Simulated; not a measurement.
## Simulated STM of Fe(110)-(rectangular two-atom cell)-Na surface alloy

Wanted: filled- and empty-state images of Fe(110)-(rectangular two-atom cell)-Na surface alloy.

Main program and level: unnamed code; plane-wave DFT, LDA, built-in PAW, in the first sound run; inputs show where later runs differ.

**1. Set-up**

The cell holds 8 atoms: 7 Fe and 1 Na. Its edges and angles: a = 4.059 Å, b = 2.870 Å, c = 23.932 Å, α = 90.0°, β = 90.0°, γ = 90.0°. Vacuum lies along c.

**2. Relaxing the slab**

The structure is relaxed first, because levels and dipoles at a surface follow the positions of the outer atoms.

The input, input.yaml:

```yaml
crystal:
  lattice:
    - [4.058792924, 0.0, 0.0]
    - [0.0, 2.87, 0.0]
    - [0.0, 0.0, 23.932189386]
  atoms:
    - { symbol: Fe, position: [0.0, 0.0, 0.3551701795], spin: 2.5 }
    - { symbol: Fe, position: [0.5, 0.5, 0.3551701795], spin: 2.5 }
    - { symbol: Fe, position: [0.0, 0.5, 0.4399679566], spin: 2.5 }
    - { symbol: Fe, position: [0.5, 0.0, 0.4399679566], spin: 2.5 }
    - { symbol: Fe, position: [0.0, 0.0, 0.5247657338], spin: 2.5 }
    - { symbol: Fe, position: [0.5, 0.5, 0.5247657338], spin: 2.5 }
    - { symbol: Fe, position: [0.0, 0.5, 0.6095635109], spin: 2.5 }
    - { symbol: Na, position: [0.5, 0.0, 0.6448298205] }
magnetization:
  spin_polarized: true
kpoints:
  mp_grid: { grid: [7, 10, 1] }
hamiltonian:
  xc: lda
scf:
  occupations: { method: fermi_dirac, width: 0.1 }
  convergence: { dr2_threshold: 1.0e-08 }
efield:
  axis: 3
  dipole_correction: true
  ramp_position: 0.97
  ramp_width: 0.06
relax:
  f_tol: 0.015
  max_steps: 90
  constraints: [{ sites: [0, 1, 2, 3] }]
output:
  write_potential: true
  write_density: true
  volumetric_format: npy
```

The run is started by

```bash
$ dft run input.yaml --threads 4 --pin off --max-ram 12288MiB --backend cpu --events-out ev --progress --plain --runs-dir out
```

Numbers of over 12 decimals in the logs are rounded to 6 here.

Output:

```text
Engine: dft, aarch64-unknown-linux-gnu
Pseudopotentials: kind: paw
Pseudopotential: Fe, paw, valence charge 16, recommended cutoff 420 eV (normal), Fe.paw
Pseudopotential: Na, paw, valence charge 9, recommended cutoff 420 eV (normal), Na.paw
Functional definition: SPW92
  exchange = slater_x
  correlation = pw_c
Crystal: 8 atoms, lattice volume = 278.780 Å³
Basis set: ecut = 420 eV, 5463 PW (Γ)
Bands: 84, of which v1, the nominal top of the filled ones, is band 61 counted from 1 (60 counted from 0)
Symmetry: 4 space group operations
k-points: 24 of 70
Non-local potential: Fe, projectors of the file, l = 0: 3, l = 1: 2, l = 2: 3, l = 3: 1
Non-local potential: Na, projectors of the file, l = 0: 3, l = 1: 2, l = 2: 1
PAW form: soft (Blöchl's): semilocal exchange-correlation on the pseudo side does not see the compensation charge
PAW frozen core: Fe, regenerated for the run's functional, and the local potential with it (the file was generated under x = pbe(κ = 0.804, μ = 0.219515), c = pbe(β = 0.066725))
PAW frozen core: Na, regenerated for the run's functional, and the local potential with it (the file was generated under x = pbe(κ = 0.804, μ = 0.219515), c = pbe(β = 0.066725))
PAW one-centre angular grid: Fe, 590 points (default); XC on 64 Gauss nodes
PAW one-centre angular grid: Na, 110 points (default); XC on 64 Gauss nodes
Initial density: superposition of atomic densities (neutral atoms: chi_scale 0, normalization atom)
Starting moments: Σ|m| = 17.5 μB on 7 of 8 sites
Initial wavefunctions: pseudopotential atomic-orbital guess
Functional: x = slater, c = lda
SCF iter   1: F=—  HF=-32399.414079 eV  |F-HF|=—  |Δ(HF+E_count)|=         —  Δρ=3.83e-2 (↑2.01e-2 ↓3.83e-2)  dr2=1.92e1  dr2_m=8.31e-1  M=17.045 μB ∫|m|=17.187 μB  β_m=1.00  ethr=3.10e-3  p=-0.000 e·Å  D=-1.42e-6 V/Å  ΔV_dip=0.00 eV  dr2_dipole=4.29e-1  V_vac-E_F(+/−)=7.77/7.77 eV  ⟨swp⟩=10.6  Hψ=20432  notcnv=0  defer=88
Mixer restart at iter 1: flushing history
efield: sawtooth ramp at fractional position 0.9700 (set: `efield.ramp_position`, or a place that a band, a saddle search or an elastic batch's reference lends), width 0.0600; the density the first Hamiltonian is built on has a dipole p = -0.000 e·Å; the dipole correction subtracts the counter field D = -1.42e-6 V/Å, which shifts the + side's vacuum level by +0.00 eV against the − side's; the planar-averaged density in the ramp window peaks in size at 5.3e-6 e/Å³
preconditioner: auto → LDOS  [metal: Δε(μ)=0.004 eV  Ē_g=8.263 eV  σ=0.100 eV  W_gap=0.01  n_scr=58 (ndim 8)  ℏωp=17.7 eV  f_vac=0.574  D(μ)=10.92/eV (n_scr^D=76)]
spin=Collinear: LDOS preconditioning applied to the charge; magnetization (m = ρ↑ − ρ↓) channel mixes plain (no charge-response kernel on spin).
SCF iter   2: F=—  HF=-32396.810932 eV  |F-HF|=—  |Δ(HF+E_count)|=    2.60e0  Δρ=1.14e-2 (↑1.14e-2 ↓8.51e-3)  dr2=2.56e0  dr2_m=1.37e-1  M=17.253 μB ∫|m|=17.575 μB  β_m=0.34  ethr=3.10e-3  p=0.057 e·Å  D=3.72e-2 V/Å  ΔV_dip=-0.89 eV  dr2_dipole=2.53e-2  V_vac-E_F(+/−)=5.84/6.73 eV  ⟨swp⟩=2.7  Hψ=6970  notcnv=0  defer=258
density mixer auto → msr1: a metal under ldos (density of states about μ 2.85 of a free-electron gas's, 58 screened modes)
SCF iter   3: F=—  HF=-32398.612478 eV  |F-HF|=—  |Δ(HF+E_count)|=    1.80e0  Δρ=6.30e-3 (↑6.30e-3 ↓4.74e-3)  dr2=3.76e-1  dr2_m=4.41e-2  M=17.194 μB ∫|m|=17.575 μB  β_m=0.45  ethr=2.12e-3  p=0.085 e·Å  D=5.49e-2 V/Å  ΔV_dip=-1.31 eV  dr2_dipole=2.16e-3  V_vac-E_F(+/−)=4.73/6.04 eV  ⟨swp⟩=2.5  Hψ=5367  notcnv=0  defer=265
SCF iter   4: F=—  HF=-32399.963550 eV  |F-HF|=—  |Δ(HF+E_count)|=    1.35e0  Δρ=4.01e-3 (↑4.01e-3 ↓3.45e-3)  dr2=9.89e-2  dr2_m=2.55e-2  M=17.282 μB ∫|m|=17.707 μB  β_m=0.68  ethr=3.11e-4  p=0.102 e·Å  D=6.61e-2 V/Å  ΔV_dip=-1.58 eV  dr2_dipole=1.56e-2  V_vac-E_F(+/−)=3.90/5.49 eV  ⟨swp⟩=3.0  Hψ=6765  notcnv=0  defer=272
SCF iter   5: F=—  HF=-32400.360488 eV  |F-HF|=—  |Δ(HF+E_count)|=         —  Δρ=5.53e-3 (↑5.53e-3 ↓3.79e-3)  dr2=2.81e-2  dr2_m=5.01e-2  M=17.688 μB ∫|m|=18.127 μB  β_m=0.68  ethr=8.17e-5  p=0.099 e·Å  D=6.40e-2 V/Å  ΔV_dip=-1.53 eV  dr2_dipole=1.00e-3  V_vac-E_F(+/−)=3.67/5.20 eV  ⟨swp⟩=2.4  Hψ=6830  notcnv=0  defer=267
SCF iter   6: F=—  HF=-32400.364345 eV  |F-HF|=—  |Δ(HF+E_count)|=   3.86e-3  Δρ=1.81e-3 (↑1.81e-3 ↓1.30e-3)  dr2=5.04e-3  dr2_m=5.58e-3  M=17.660 μB ∫|m|=18.109 μB  β_m=0.81  ethr=2.33e-5  p=0.098 e·Å  D=6.39e-2 V/Å  ΔV_dip=-1.53 eV  dr2_dipole=7.41e-4  V_vac-E_F(+/−)=3.60/5.13 eV  ⟨swp⟩=2.3  Hψ=7025  notcnv=0  defer=256
SCF iter   7: F=—  HF=-32400.365808 eV  |F-HF|=—  |Δ(HF+E_count)|=   1.46e-3  Δρ=1.33e-3 (↑1.33e-3 ↓5.98e-4)  dr2=9.12e-3  dr2_m=8.96e-4  M=17.661 μB ∫|m|=18.116 μB  β_m=0.62  ethr=4.17e-6  p=0.096 e·Å  D=6.25e-2 V/Å  ΔV_dip=-1.50 eV  dr2_dipole=8.22e-4  V_vac-E_F(+/−)=3.60/5.09 eV  ⟨swp⟩=2.7  Hψ=8037  notcnv=0  defer=256
SCF iter   8: F=—  HF=-32400.363371 eV  |F-HF|=—  |Δ(HF+E_count)|=   2.44e-3  Δρ=2.38e-4 (↑2.38e-4 ↓1.90e-4)  dr2=1.42e-4  dr2_m=9.12e-5  M=17.657 μB ∫|m|=18.113 μB  β_m=0.70  ethr=4.17e-6  p=0.097 e·Å  D=6.27e-2 V/Å  ΔV_dip=-1.50 eV  dr2_dipole=3.34e-5  V_vac-E_F(+/−)=3.59/5.09 eV  ⟨swp⟩=2.4  Hψ=7858  notcnv=0  defer=256
SCF iter   9: F=—  HF=-32400.363413 eV  |F-HF|=—  |Δ(HF+E_count)|=   4.19e-5  Δρ=1.11e-4 (↑1.11e-4 ↓5.45e-5)  dr2=6.51e-5  dr2_m=8.71e-6  M=17.657 μB ∫|m|=18.114 μB  β_m=0.69  ethr=1.17e-7  p=0.096 e·Å  D=6.22e-2 V/Å  ΔV_dip=-1.49 eV  dr2_dipole=1.44e-6  V_vac-E_F(+/−)=3.60/5.09 eV  ⟨swp⟩=2.8  Hψ=7060  notcnv=0  defer=256
SCF iter  10: F=—  HF=-32400.363428 eV  |F-HF|=—  |Δ(HF+E_count)|=   1.53e-5  Δρ=5.10e-5 (↑5.10e-5 ↓3.41e-5)  dr2=1.43e-5  dr2_m=1.27e-6  M=17.659 μB ∫|m|=18.116 μB  β_m=0.61  ethr=5.38e-8  p=0.096 e·Å  D=6.20e-2 V/Å  ΔV_dip=-1.48 eV  dr2_dipole=1.03e-6  V_vac-E_F(+/−)=3.60/5.09 eV  ⟨swp⟩=2.0  Hψ=5573  notcnv=0  defer=256
SCF iter  11: F=—  HF=-32400.363426 eV  |F-HF|=—  |Δ(HF+E_count)|=   2.60e-6  Δρ=2.94e-5 (↑2.94e-5 ↓1.55e-5)  dr2=1.87e-6  dr2_m=8.65e-7  M=17.658 μB ∫|m|=18.115 μB  β_m=0.60  ethr=1.18e-8  p=0.096 e·Å  D=6.20e-2 V/Å  ΔV_dip=-1.48 eV  dr2_dipole=5.71e-9  V_vac-E_F(+/−)=3.60/5.09 eV  ⟨swp⟩=2.2  Hψ=5834  notcnv=0  defer=256
SCF iter  12: F=—  HF=-32400.363427 eV  |F-HF|=—  |Δ(HF+E_count)|=   1.09e-6  Δρ=7.18e-6 (↑7.18e-6 ↓5.49e-6)  dr2=7.51e-8  dr2_m=8.20e-8  M=17.658 μB ∫|m|=18.115 μB  β_m=0.77  ethr=1.55e-9  p=0.095 e·Å  D=6.20e-2 V/Å  ΔV_dip=-1.48 eV  dr2_dipole=6.94e-9  V_vac-E_F(+/−)=3.60/5.09 eV  ⟨swp⟩=3.3  Hψ=7242  notcnv=0  defer=256
[...]
density mixer auto → msr1: a metal under ldos (density of states about μ 2.65 of a free-electron gas's, 58 screened modes)
SCF iter   3: F=—  HF=-32401.268770 eV  |F-HF|=—  |Δ(HF+E_count)|=   2.40e-5  Δρ=1.36e-4 (↑1.36e-4 ↓9.38e-5)  dr2=1.01e-4  dr2_m=2.05e-5  M=16.569 μB ∫|m|=16.962 μB  β_m=0.57  ethr=2.94e-7  p=0.135 e·Å  D=8.73e-2 V/Å  ΔV_dip=-2.09 eV  dr2_dipole=2.22e-5  V_vac-E_F(+/−)=2.98/5.08 eV  ⟨swp⟩=2.0  Hψ=5265  notcnv=0  defer=248
SCF iter   4: F=—  HF=-32401.268839 eV  |F-HF|=—  |Δ(HF+E_count)|=   6.94e-5  Δρ=8.26e-5 (↑8.26e-5 ↓5.63e-5)  dr2=6.05e-5  dr2_m=8.25e-6  M=16.570 μB ∫|m|=16.962 μB  β_m=0.78  ethr=8.31e-8  p=0.134 e·Å  D=8.73e-2 V/Å  ΔV_dip=-2.09 eV  dr2_dipole=1.75e-5  V_vac-E_F(+/−)=2.99/5.07 eV  ⟨swp⟩=2.0  Hψ=5513  notcnv=0  defer=248
SCF iter   5: F=—  HF=-32401.268880 eV  |F-HF|=—  |Δ(HF+E_count)|=   4.14e-5  Δρ=8.83e-5 (↑8.83e-5 ↓4.10e-5)  dr2=4.59e-5  dr2_m=7.09e-6  M=16.570 μB ∫|m|=16.963 μB  β_m=0.75  ethr=5.00e-8  p=0.134 e·Å  D=8.71e-2 V/Å  ΔV_dip=-2.08 eV  dr2_dipole=1.50e-5  V_vac-E_F(+/−)=2.99/5.07 eV  ⟨swp⟩=2.0  Hψ=5352  notcnv=0  defer=247
SCF iter   6: F=—  HF=-32401.268879 eV  |F-HF|=—  |Δ(HF+E_count)|=   1.34e-6  Δρ=4.43e-5 (↑4.43e-5 ↓1.83e-5)  dr2=8.39e-6  dr2_m=1.36e-6  M=16.569 μB ∫|m|=16.962 μB  β_m=0.65  ethr=3.80e-8  p=0.134 e·Å  D=8.70e-2 V/Å  ΔV_dip=-2.08 eV  dr2_dipole=3.05e-7  V_vac-E_F(+/−)=2.99/5.08 eV  ⟨swp⟩=2.4  Hψ=6467  notcnv=0  defer=247
SCF iter   7: F=—  HF=-32401.268877 eV  |F-HF|=—  |Δ(HF+E_count)|=   2.28e-6  Δρ=1.44e-5 (↑1.44e-5 ↓6.14e-6)  dr2=6.34e-7  dr2_m=1.82e-7  M=16.570 μB ∫|m|=16.962 μB  β_m=0.67  ethr=6.93e-9  p=0.134 e·Å  D=8.70e-2 V/Å  ΔV_dip=-2.08 eV  dr2_dipole=1.23e-7  V_vac-E_F(+/−)=2.99/5.08 eV  ⟨swp⟩=3.0  Hψ=7499  notcnv=0  defer=247
SCF iter   8: F=—  HF=-32401.268877 eV  |F-HF|=—  |Δ(HF+E_count)|=   6.48e-8  Δρ=6.03e-6 (↑6.03e-6 ↓2.36e-6)  dr2=8.61e-8  dr2_m=2.79e-8  M=16.569 μB ∫|m|=16.962 μB  β_m=0.61  ethr=5.24e-10  p=0.134 e·Å  D=8.70e-2 V/Å  ΔV_dip=-2.08 eV  dr2_dipole=1.35e-8  V_vac-E_F(+/−)=2.99/5.08 eV  ⟨swp⟩=2.3  Hψ=6979  notcnv=0  defer=247
SCF iter   9: F=—  HF=-32401.268877 eV  |F-HF|=—  |Δ(HF+E_count)|=   5.81e-8  Δρ=2.51e-6 (↑2.51e-6 ↓1.00e-6)  dr2=2.44e-8  dr2_m=5.18e-9  M=16.569 μB ∫|m|=16.962 μB  β_m=0.55  ethr=7.11e-11  p=0.134 e·Å  D=8.70e-2 V/Å  ΔV_dip=-2.08 eV  dr2_dipole=2.71e-9  V_vac-E_F(+/−)=2.99/5.08 eV  ⟨swp⟩=2.7  Hψ=6671  notcnv=0  defer=247
SCF iter  10: F=—  HF=-32401.268877 eV  |F-HF|=—  |Δ(HF+E_count)|=   1.35e-8  Δρ=1.29e-6 (↑1.29e-6 ↓5.82e-7)  dr2=3.22e-9  dr2_m=1.75e-9  M=16.569 μB ∫|m|=16.962 μB  β_m=0.56  ethr=2.02e-11  p=0.134 e·Å  D=8.70e-2 V/Å  ΔV_dip=-2.08 eV  dr2_dipole=2.51e-12  V_vac-E_F(+/−)=2.99/5.08 eV  ⟨swp⟩=2.1  Hψ=5605  notcnv=0  defer=247
SCF iter  11: F=—  HF=-32401.268877 eV  |F-HF|=—  |Δ(HF+E_count)|=   4.62e-9  Δρ=6.32e-7 (↑6.32e-7 ↓4.18e-7)  dr2=1.27e-9  dr2_m=5.97e-10  M=16.569 μB ∫|m|=16.962 μB  β_m=0.77  ethr=2.66e-12  p=0.134 e·Å  D=8.70e-2 V/Å  ΔV_dip=-2.08 eV  dr2_dipole=6.16e-11  V_vac-E_F(+/−)=2.99/5.08 eV  ⟨swp⟩=2.3  Hψ=5974  notcnv=0  defer=247
SCF iter  12: F=-32401.268877 eV  HF=-32401.268877 eV  |F-HF|=2.43e-9  |Δ(HF+E_count)|=   2.71e-9  Δρ=6.76e-7 (↑4.66e-7 ↓6.76e-7)  dr2=2.73e-9  dr2_m=3.28e-10  M=16.569 μB ∫|m|=16.962 μB  ethr=1.05e-12  p=0.134 e·Å  D=8.70e-2 V/Å  ΔV_dip=-2.08 eV  dr2_dipole=1.05e-10  V_vac-E_F(+/−)=2.99/5.08 eV  ⟨swp⟩=5.4  Hψ=22365  notcnv=0
SCF 5 converged in 12 iterations: F = -32401.268877 eV  dr2 = 2.73e-9
relax step   5: F+E_penalty+E_count = -32401.26887689 eV  Δ(F+E_penalty+E_count) = -1.072e-3 eV  max|allowed force component| = 8.068e-3 eV/Å  Δτ_max = 0.0377 Å  (12 SCF iters, accepted)
NSCF: frozen V_eff on 24 k-points
the band table was solved once a step of the walk had ended and its energy, with any forces and stress, was formed, with the checks that follow a solve (20848 applications of the Hamiltonian). They found nothing against the state; the energy, forces and stress were not computed again (output.eigenvalues in the input reference)
WARN: The output density's exchange-correlation potential varies sharply where the density is thin. Do not read a vacuum level from v_tot or v_xc, or from such a field of the output density. On a cell that repeats whose density bears no net charge and no dipole along the vacuum's axis use v_es (v_loc + v_h of the components); under efield.dipole_correction with no amplitude use v_es + v_field, which holds any externa [...]
SCF converged after 12 iterations
Magnetization: 16.5695 μB (68.7847 up, 52.2153 down)
Absolute magnetization: 16.9632 μB (∫|ρ↑−ρ↓|, with the PAW one-centre terms)
Spin contamination: 0.2473 ħ² per cell (⟨S²⟩ above its minimum at these occupations)
Per-site moments (μB) at R_I (Å): [(2.592937, 1.025266), (2.587126, 1.025266), (2.160286, 0.948719), (2.339215, 1.025266), (1.756799, 0.908576), (2.512164, 1.024481), (2.243369, 0.908576), (-0.000288274, 1.183875)]
Free energy (F): -32401.268877 eV
Harris-Foulkes:  -32401.268877 eV  (|F-HF|=2.43e-9)
Internal energy: -32400.980220 eV  (E = F + TS)
E sigma→0 (E₀):  -32401.124549 eV
Entropy (-TS):   -0.288657 eV (-36.082 meV/atom)
Fermi energy:    3.034747 eV
Dipole field:    D = 0.087057 V/Å  (p = 0.134123 e·Å, saw-weighted, corrected)
Work function:   Φ+ = 2.9922 eV   Φ− = 5.0757 eV
Levels:          The Fermi level and band energies are counted from a zero that moves with the ramp; work functions are not
--- Per-component energies (eV) ---
  E_band       = -3413.305463
  E_kinetic    = 2574.749250
  E_local      = -226315.380055  (includes V_loc(G=0)·N_el)
  E_nonlocal   = 1689.267230
  E_hartree    = 110940.355375
  E_xc         = -851.196248
  E_vxc        = -1101.817440  (∫ρ·V_xc dr)
  E_paw        = -9394.034560  (= ΣΔE_a)
  E_vpaw       = -2147.572350  (= ΣTr[D̂ρ^β])
  E_aug_tail   = 0.005510  (compensation charges beyond the density's cutoff)
  E_efield     = 0.005838  (sawtooth field / dipole correction)
  E_vefield    = 6.739390  (∫n·V_field dr)
  E_ewald      = 88952.295800
  E_core_change = 2.951640  (= ΣΔE_core)
  E_smearing   = -0.288657  (= −TS)
  E_closure    = 0.000000  (closes the sum)
  Σ components = -32401.268877   (vs F -32401.268877, Δ=0.00e0)
--- Forces (eV/Å), atoms counted from 1 ---
  atom   1  Fe    -0.00000000     0.00000000     0.82191797
  atom   2  Fe    -0.00000000     0.00000000     0.93873977
  atom   3  Fe     0.00000000     0.00000000    -1.34207172
  atom   4  Fe     0.00000000     0.00000000    -0.42031924
  atom   5  Fe     0.00000000     0.00000000    -0.00570103
  atom   6  Fe     0.00000000     0.00000000    -0.00499527
  atom   7  Fe    -0.00000000    -0.00000000     0.00806803
  atom   8  Na    -0.00000000     0.00000000     0.00413973
  max |Σ_I F_I| component: 2.22e-4 eV/Å
--- Band table (eV; the first three rows and the last of 48) ---
  k-point 0 ↑: bands = [... 57 lower, 1.8426, 1.9778, 1.9833, 2.0097, 2.0115, 2.1026, 2.2719, 2.5480, ... 19 higher]
  k-point 1 ↑: bands = [... 57 lower, 1.8829, 1.9467, 1.9482, 1.9686, 2.0185, 2.1068, 2.3630, 2.3862, ... 19 higher]
  k-point 2 ↑: bands = [... 57 lower, 1.8157, 1.9296, 1.9585, 1.9957, 2.0420, 2.1004, 2.2975, 2.3422, ... 19 higher]
  k-point 23 ↓: bands = [... 57 lower, 4.3156, 4.4326, 4.4573, 4.5705, 4.6045, 4.7531, 4.7552, 4.7979, ... 19 higher]
--- Relaxed structure (5 steps of the walk, 5 accepted, 0 SCFs on fresh bases) ---
  F+E_penalty+E_count = -32401.26887689 eV   max|allowed force component| = 8.068e-3 eV/Å
  atoms:
    - { symbol: Fe, position: [0.0, 0.0, 0.355170] }
    - { symbol: Fe, position: [0.5, 0.500000, 0.355170] }
    - { symbol: Fe, position: [0.0, 0.500000, 0.439968] }
    - { symbol: Fe, position: [0.5, 0.0, 0.439968] }
    - { symbol: Fe, position: [3.173786713339569e-18, 0, 0.515069] }
    - { symbol: Fe, position: [0.5, 0.500000, 0.525068] }
    - { symbol: Fe, position: [8.075410628804669e-18, 0.500000, 0.584892] }
    - { symbol: Na, position: [0.5, 0, 0.647334] }
```

Run time: 4.5 min. Hardware: 4 threads of Arm Neoverse V1, shared host; peak memory 1.3 GiB.

Step by step:

| step | energy less that of the first step (eV) | largest force component (eV/Å) |
| --- | --- | --- |
| 1 | 0.0000 | 2.6571 |
| 2 | -0.4634 | 2.0488 |
| 3 | -0.7868 | 0.8429 |
| 4 | -0.9044 | 0.0644 |
| 5 | -0.9054 | 0.0081 |

The run keeps the 4 symmetry operations that it works with, so distortions that break them were not tested.

The atoms that moved most (Å):

| atom | dx | dy | dz | length |
| --- | --- | --- | --- | --- |
| Fe7 | 0.000 | 0.000 | -0.590 | 0.590 |
| Fe5 | 0.000 | 0.000 | -0.232 | 0.232 |
| Na8 | 0.000 | 0.000 | 0.060 | 0.060 |
| Fe6 | 0.000 | 0.000 | 0.007 | 0.007 |

Numbers from this step:

```yaml
energy_at_zero_smearing: -32401.1245 eV
total_moment: 16.57 μB
site_moments: 2.593, 2.587, 2.160, 2.339, 1.757, 2.512, 2.243, -2.88e-4 μB
work_function_upper_face: 2.992 eV
work_function_lower_face: 5.076 eV
dipole_along_the_normal: 0.1341 e·Å
step_between_the_vacuum_levels: -2.083 eV
```

Site moment by atom:

| atom | site moment (μB) |
| --- | --- |
| Fe1 | 2.59 |
| Fe2 | 2.59 |
| Fe3 | 2.16 |
| Fe4 | 2.34 |
| Fe5 | 1.76 |
| Fe6 | 2.51 |
| Fe7 | 2.24 |
| Na8 | 0.00 |

The relaxation took 5 steps and lowered the energy by 0.91 eV; the largest force on the free atoms ends at 0.0081 eV/Å.

The work function of the upper face is 2.99 eV.

[end of part 1 of 5]

[Logs are printed without paths, hosts, clocks, repeated set-up lines and the standing remarks that a program may print on its own settings, such as how far it seeks lower states.]

[Hosts, paths, dates, database ids (printed as entryN), source tags and the programs' standing remarks are cut or masked in the printed files.]
